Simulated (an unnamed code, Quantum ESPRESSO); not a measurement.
# The work function of Zn(0001), 6 layers, level by level, part 2 of 6

Aim: the work function of each face of Zn(0001), 6 layers, and how it moves with functional, pseudopotentials and boundary condition.

Quantum ESPRESSO 7.5; plane-wave DFT, PBE, GBRV ultrasoft pseudopotentials; cross-check by the unnamed code with PAW datasets.

So far. Step 2 (Relaxing the ions): The relaxation lowers the energy by 1 meV an atom. On the free atoms the largest force ends at 0.003 eV/Å.

## 3. Ground state

The work function is the vacuum level less the Fermi level, so the run needs a vacuum wide enough for a flat potential.

The input, scf.in:

```
&control
  prefix = 'scf'
  outdir = './out'
  pseudo_dir = './pseudo'
  calculation = 'scf'
  tprnfor = .true.
/
&system
  ibrav = 0
  nat = 6
  ntyp = 1
  ecutwfc = 40
  ecutrho = 200
  occupations = 'smearing'
  smearing = 'mv'
  degauss = 0.02
/
&electrons
  conv_thr = 1e-07
  mixing_beta = 0.4
  electron_maxstep = 120
  mixing_mode = 'local-TF'
/
ATOMIC_SPECIES
  Zn  65.3800  zn_pbe_v1.uspp.F.UPF
CELL_PARAMETERS angstrom
  2.66000000000000 0.00000000000000 0.00000000000000
  1.33000000000000 2.30362757406661 0.00000000000000
  0.00000000000000 0.00000000000000 28.34240000000000
ATOMIC_POSITIONS crystal
  Zn  0.666666666700 0.666666666700 0.277220082900
  Zn  0.000000000000 0.000000000000 0.366472866300
  Zn  0.666666666700 0.666666666700 0.456452523400
  Zn  0.000000000000 0.000000000000 0.543547476600
  Zn  0.666666666700 0.666666666700 0.633527133700
  Zn  0.000000000000 0.000000000000 0.722779917100
K_POINTS automatic
  12 12 1 0 0 0
```

Command:

```sh
OMP_NUM_THREADS=1 mpirun -n 8 pw.x -nk 8 -in scf.in > scf.out
```

What it wrote:

```text
[banner, memory and clock lines left out]
Program PWSCF v.7.5 starts
[citation notice left out]

[...]
Message from routine setup:
[...]
bravais-lattice index     =            0
     lattice parameter (alat)  =       5.0267  a.u.
     unit-cell volume          =    1171.9987 (a.u.)^3
     number of atoms/cell      =            6
     number of atomic types    =            1
     number of electrons       =       120.00
     number of Kohn-Sham states=           72
     kinetic-energy cutoff     =      40.0000  Ry
     charge density cutoff     =     200.0000  Ry
     scf convergence threshold =      1.0E-07
     mixing beta               =       0.4000
     number of iterations used =            8  local-TF  mixing
     Exchange-correlation= SLA  PW   PBE  PBE
                           (   1   4   3   4   0   0   0)

[...]
PseudoPot. # 1 for Zn read from file:
     ./pseudo/zn_pbe_v1.uspp.F.UPF
     Pseudo is Ultrasoft, Zval = 20.0
     Generated by new atomic code, or converted to UPF format
     Using radial grid of  943 points,  6 beta functions with:
                l(1) =   0
                l(2) =   0
                l(3) =   1
                l(4) =   1
                l(5) =   2
                l(6) =   2
     Q(r) pseudized with  8 coefficients,  rinner =    1.100   1.100   1.100
                                                       1.100   1.100

     atomic species   valence    mass     pseudopotential
     Zn               20.00    65.38000     Zn( 1.00)

     12 Sym. Ops., with inversion, found ( 6 have fractional translation)

[...]
number of k points=    19  Marzari-Vanderbilt smearing, width (Ry)=  0.0200
[...]
Dense  grid:    56077 G-vectors     FFT dimensions: (  24,  24, 243)

     Smooth grid:    39989 G-vectors     FFT dimensions: (  24,  24, 216)

     Initial potential from superposition of free atoms

     starting charge     119.9992, renormalised to     120.0000

     negative rho (up, down):  7.522E-04 0.000E+00
     Starting wfcs are   78 randomized atomic wfcs

     Self-consistent Calculation

     iteration #  1     ecut=    40.00 Ry     beta= 0.40
     Davidson diagonalization with overlap
     ethr =  1.00E-02,  avg # of iterations =  4.8

     Threshold (ethr) on eigenvalues was too large:
     Diagonalizing with lowered threshold

     Davidson diagonalization with overlap
     ethr =  1.52E-04,  avg # of iterations =  4.1

     negative rho (up, down):  7.463E-04 0.000E+00

     total energy              =   -2769.30236372 Ry
     estimated scf accuracy    <       0.18344173 Ry

     iteration #  2     ecut=    40.00 Ry     beta= 0.40
[...]
negative rho (up, down):  7.427E-04 0.000E+00

[...]
total energy              =   -2769.29629544 Ry
     estimated scf accuracy    <       0.05104834 Ry

     iteration #  3     ecut=    40.00 Ry     beta= 0.40
[...]
negative rho (up, down):  7.104E-04 0.000E+00

[...]
total energy              =   -2769.29973434 Ry
     estimated scf accuracy    <       0.00712396 Ry

     iteration #  4     ecut=    40.00 Ry     beta= 0.40
[...]
negative rho (up, down):  6.622E-04 0.000E+00

[...]
total energy              =   -2769.30001818 Ry
     estimated scf accuracy    <       0.00014378 Ry

     iteration #  5     ecut=    40.00 Ry     beta= 0.40
[...]
negative rho (up, down):  6.264E-04 0.000E+00

[...]
total energy              =   -2769.30003358 Ry
     estimated scf accuracy    <       0.00004664 Ry

     iteration #  6     ecut=    40.00 Ry     beta= 0.40
[...]
negative rho (up, down):  6.227E-04 0.000E+00

[...]
total energy              =   -2769.30003462 Ry
     estimated scf accuracy    <       0.00000394 Ry

     iteration #  7     ecut=    40.00 Ry     beta= 0.40
[...]
negative rho (up, down):  6.244E-04 0.000E+00

[...]
total energy              =   -2769.30003488 Ry
     estimated scf accuracy    <       0.00000114 Ry

     iteration #  8     ecut=    40.00 Ry     beta= 0.40
[...]
negative rho (up, down):  6.153E-04 0.000E+00

[...]
End of self-consistent calculation

          k = 0.0000 0.0000 0.0000 (  4931 PWs)   bands (ev):

  -121.4947-121.4942-121.4247-121.4247-121.2078-121.2078 -75.6478 -75.6415
   -75.6310 -75.6310 -75.6303 -75.6303 -75.5749 -75.5749 -75.5603 -75.5603
   -75.5603 -75.5603 -75.3707 -75.3707 -75.3379 -75.3379 -75.3379 -75.3379
    -5.0495  -4.5527  -4.0401  -3.5885  -3.3561  -3.3513  -2.7492  -2.6230
    -2.5465  -2.5465  -2.5241  -2.5241  -2.4593  -2.4593  -2.4573  -2.4573
    -2.4229  -2.2318  -2.2318  -2.2316  -2.2316  -2.1168  -2.1168  -2.0297
    -2.0297  -1.9701  -1.9701  -1.9526  -1.9526  -1.8415  -1.7566  -1.7566
    -1.7566  -1.7566  -0.7768   0.7903   2.3321   4.4079   6.4268   8.2337
     8.6400   9.6651   9.7270  11.6201  11.7403  13.9705  14.4315  16.6526

          k = 0.0000 0.0962 0.0000 (  4939 PWs)   bands (ev):

  -121.4945-121.4940-121.4245-121.4245-121.2076-121.2076 -75.6476 -75.6414
   -75.6329 -75.6322 -75.6316 -75.6308 -75.5747 -75.5747 -75.5622 -75.5622
   -75.5608 -75.5608 -75.3705 -75.3705 -75.3399 -75.3399 -75.3384 -75.3384
    -4.8440  -4.3519  -3.8557  -3.4609  -3.2459  -3.2392  -2.7310  -2.6142
    -2.5730  -2.5505  -2.4992  -2.4846  -2.4815  -2.4782  -2.4450  -2.4127
    -2.4106  -2.2612  -2.2571  -2.1876  -2.1865  -2.1757  -2.1386  -2.1304
    -2.0701  -2.0384  -2.0016  -1.9766  -1.9547  -1.8227  -1.7972  -1.7628
    -1.7628  -1.5774  -0.5768   0.9413   2.6063   4.6204   6.6263   8.4247
     8.8376   9.8620   9.9228  11.8181  11.9335  14.1717  14.6197  16.8613

[...]
the Fermi energy is     5.2668 ev

!    total energy              =   -2769.30003510 Ry
     estimated scf accuracy    <       0.00000001 Ry
     smearing contrib. (-TS)   =      -0.00144199 Ry
     internal energy E=F+TS    =   -2769.29859311 Ry

     The total energy is F=E-TS. E is the sum of the following terms:
     one-electron contribution =  -18642.52716273 Ry
     hartree contribution      =    9328.57693777 Ry
     xc contribution           =    -252.97821212 Ry
     ewald contribution        =    6797.62984397 Ry

     convergence has been achieved in   8 iterations

     Forces acting on atoms (cartesian axes, Ry/au):

     atom    1 type  1   force =     0.00000000    0.00000000    0.00017981
     atom    2 type  1   force =     0.00000000    0.00000000    0.00016714
     atom    3 type  1   force =     0.00000000    0.00000000   -0.00344298
     atom    4 type  1   force =     0.00000000    0.00000000    0.00344298
     atom    5 type  1   force =     0.00000000    0.00000000   -0.00016714
     atom    6 type  1   force =     0.00000000    0.00000000   -0.00017981

     Total force =     0.004881     Total SCF correction =     0.000467

[...]
```

Read from the output:

```
Fermi energy : 5.267 eV
```

The run needed 8 iterations to bring the estimated error under 1e-07 Ry; the largest force on any atom, held or free, is 0.09 eV/Å.

## 4. Potential by pp.x

plot_num = 11 writes the bare and Hartree potential. It leaves out exchange and correlation, which fade slowly, so it flattens close to the surface.

The input, pot.in:

```
&inputpp
  prefix = 'scf'
  outdir = './out'
  filplot = 'pot.dat'
  plot_num = 11
/
```

Command:

```sh
OMP_NUM_THREADS=1 mpirun -n 8 pp.x -in pot.in > pot.out
```

What it wrote:

```text
[banner, memory and clock lines left out]
Program POST-PROC v.7.5 starts

          URL

     ./out/scf.save/

     IMPORTANT: XC functional enforced from input :
     Exchange-correlation= PBE
                           (   1   4   3   4   0   0   0)
     Any further DFT definition will be discarded
     Please, verify this is what you really want

     negative rho (up, down):  6.153E-04 0.000E+00

     Calling punch_plot, plot_num =  11
     Writing data to file  pot.dat
     Message from routine chdens:
     namelist plot not found or invalid, exiting
```

Read from the output:

* work function of the upper face: 4.026 eV
* slope of the potential above: 3.62e-4 eV/Å
* upper vacuum line continued to the top atoms, over the Fermi level: 4.024 eV
* work function of the lower face: 4.026 eV
* slope of the potential below: -2.57e-4 eV/Å
* lower vacuum line continued to the bottom atoms, over the Fermi level: 4.024 eV

The potential energy, planar mean oscillates, so the rows of the table below give means over windows of 2.57 Å about each position, cut where the curve ends. Its maxima inside the range that stand out by 2 % of the span (Å: eV): 9.1: 0.796, 11.7: 0.827, 14.2: 0.416, 16.7: 0.827, 19.2: 0.796. Its minima: 7.8: -15.1, 10.4: -15.4, 12.9: -15.5, 15.4: -15.5, 18.0: -15.4, 20.5: -15.1.

Electrostatic potential energy of an electron; zero at the Fermi level. Table of potential energy, planar mean by z; means over each step:

z (Å), potential energy, planar mean (eV) and a bar from the least value:
```
     1.28        4.0 ##############################
     3.85        4.0 ##############################
     6.42       -0.1 ###################
     8.99       -6.5 ##
    11.56       -6.5 ##
    14.13       -7.1 
    16.70       -6.5 ##
    19.27       -6.5 ##
    21.84       -0.6 ##################
    24.41        4.0 ##############################
    26.98        4.0 ##############################
```

Electrostatic potential energy in the ca plane at fractional y = 0.000, with atoms of Zn within 0.2 Å of it. With pseudopotentials it is smooth inside the atoms' cores, unlike the true potential.

Ten even steps from '0' (-50 eV) to '9' (4 eV), each cell a mean:
```
72003799999999620037999999997300279999999999
85336899888899853368998888998633589999999999
98778999877899987789998778999877899999999999
99889998766789998899987667899988999999999999
98888999766889988889997668999888899999999999
87557899888899864578998888998755789999999999
73014899988999730148999889997401389999999999
61002799999998610027999999997200179999999999
```
Columns run along c (16.0 Å, from fractional 0.33 to 0.90 of the cell; values clipped at the 3rd and 97th percentile), rows up along a (2.7 Å). Atoms in or near the plane, at fractional coordinates: Zn at (0.37, 0.00), Zn at (0.54, 0.00), Zn at (0.72, 0.00).

The vacuum is flat to 0.4 meV/Å, so its level is well defined. Inside the slab the curve depends on the local part of the pseudopotentials; only the vacuum level has a meaning of its own.

## 5. Planar and running averages

average.x takes the planar mean and smooths it over a window of one repeat.

The input, avg.in:

```
1
pot.dat
1.0
459
3
4.6647511441
```

Command:

```sh
OMP_NUM_THREADS=1 average.x < avg.in > avg.out
```

What it wrote:

```text
[banner, memory and clock lines left out]
Program AVERAGE v.7.5 starts

          URL

     Reading header from file  pot.dat
     Reading data from file  pot.dat
     Output written to file avg.dat

[...]
```

Numbers from this step:

- average.x's running mean inside the slab, on the run's own zero: -1.340 eV
- mean potential by an exact Fourier window inside the slab, on the run's own zero: -1.345 eV

The potential energy (planar mean) oscillates, so the rows of the table below give means over windows of 2.53 Å about each position, cut where the curve ends. Its maxima inside the range that stand out by 2 % of the span (Å: eV): 9.1: 0.801, 11.7: 0.826, 14.2: 0.448, 16.7: 0.826, 19.2: 0.801. Its minima: 7.8: -15.2, 10.4: -15.4, 13.0: -15.5, 15.4: -15.5, 17.9: -15.4, 20.5: -15.2.

Electrostatic potential energy of an electron; zero at the Fermi level; window 2.4685 Å. The potential energy by z; means over each step:

```csv
z (Å),planar mean (eV),running mean (eV)
1.26,4.03,4.03
3.79,4.02,4.01
6.33,0.702,-0.148
8.86,-6.39,-6.36
11.39,-6.39,-6.44
13.92,-6.95,-6.78
16.45,-6.40,-6.46
18.98,-6.44,-6.42
21.51,-3.03,-2.23
24.04,4.00,3.95
26.57,4.03,4.03
```

Where the running mean is not flat inside, average.x's window, rounded to the grid, doesn't match the spacings there.

## 6. Density by pp.x

plot_num = 0 writes the valence density.

The input, rho.in:

```
&inputpp
  prefix = 'scf'
  outdir = './out'
  filplot = 'rho.dat'
  plot_num = 0
/
```

Command:

```sh
OMP_NUM_THREADS=1 mpirun -n 8 pp.x -in rho.in > rho.out
```

What it wrote:

```text
[banner, memory and clock lines left out]
Program POST-PROC v.7.5 starts

          URL

     ./out/scf.save/

     IMPORTANT: XC functional enforced from input :
     Exchange-correlation= PBE
                           (   1   4   3   4   0   0   0)
     Any further DFT definition will be discarded
     Please, verify this is what you really want

     negative rho (up, down):  6.153E-04 0.000E+00

     Calling punch_plot, plot_num =   0
     Writing data to file  rho.dat
     Message from routine chdens:
     namelist plot not found or invalid, exiting
```

Numbers from this step:

| Item | Value |
| --- | --- |
| electrons by integration | 120.0 e |

The valence density, planar mean oscillates, so the rows of the table below give means over windows of 2.57 Å about each position, cut where the curve ends. Its maxima inside the range that stand out by 2 % of the span (Å: e/Å³): 7.8: 4.86, 10.4: 4.94, 12.9: 4.94, 15.4: 4.94, 18.0: 4.94, 20.5: 4.86. Its minima: 9.1: 0.135, 11.7: 0.133, 14.2: 0.148, 16.7: 0.133, 19.2: 0.135.

Mean over planes. Valence density, planar mean against z; means over each step:

z (Å), valence density, planar mean (e/Å³) and a bar:
```
     3.85       0.00 
     6.42       0.38 ########
     8.99       1.34 ############################
    11.56       1.30 ###########################
    14.13       1.45 ##############################
    16.70       1.31 ###########################
    19.27       1.34 ############################
    21.84       0.50 ##########
    24.41       0.00
```

Valence density in the ca plane at fractional y = 0.000, with atoms of Zn within 0.2 Å of it. It is the smooth field of the valence electrons, not physical close to the nuclei.

Ten steps, logarithmic in the rise over the least value, from '0' (0 e/Å³) to '9' (60 e/Å³), each cell a mean:
```
15884100000000158841000000001488410000000000
02442000000000024420000000000244200000000000
00110000011000001100000110000011000000000000
00000000111100000000001111000000000000000000
00000000111100000000001111000000000000000000
01221000011000012210000110000122100000000000
14773000000000147630000000001377300000000000
16995100000000169951000000001599510000000000
```
Columns run along c (16.0 Å, from fractional 0.33 to 0.90 of the cell), rows up along a (2.7 Å). Atoms in or near the plane, at fractional coordinates: Zn at (0.37, 0.00), Zn at (0.54, 0.00), Zn at (0.72, 0.00).

The density integrates to 120.000 electrons, as the 120 of the input ask.

(Part 2 of 6 ends here.)

[Logs are printed without paths, hosts, clocks, repeated set-up lines and the standing remarks that a program may print on its own settings, such as how far it seeks lower states.]

[Hosts, paths, dates, database ids (printed as entryN), source tags and the programs' standing remarks are cut or masked in the printed files.]

[Maps of the electrostatic potential energy from the unnamed code leave out the sawtooth potential of an applied field or a dipole correction, so their vacuum need not be flat; planar profiles and work functions include it.]
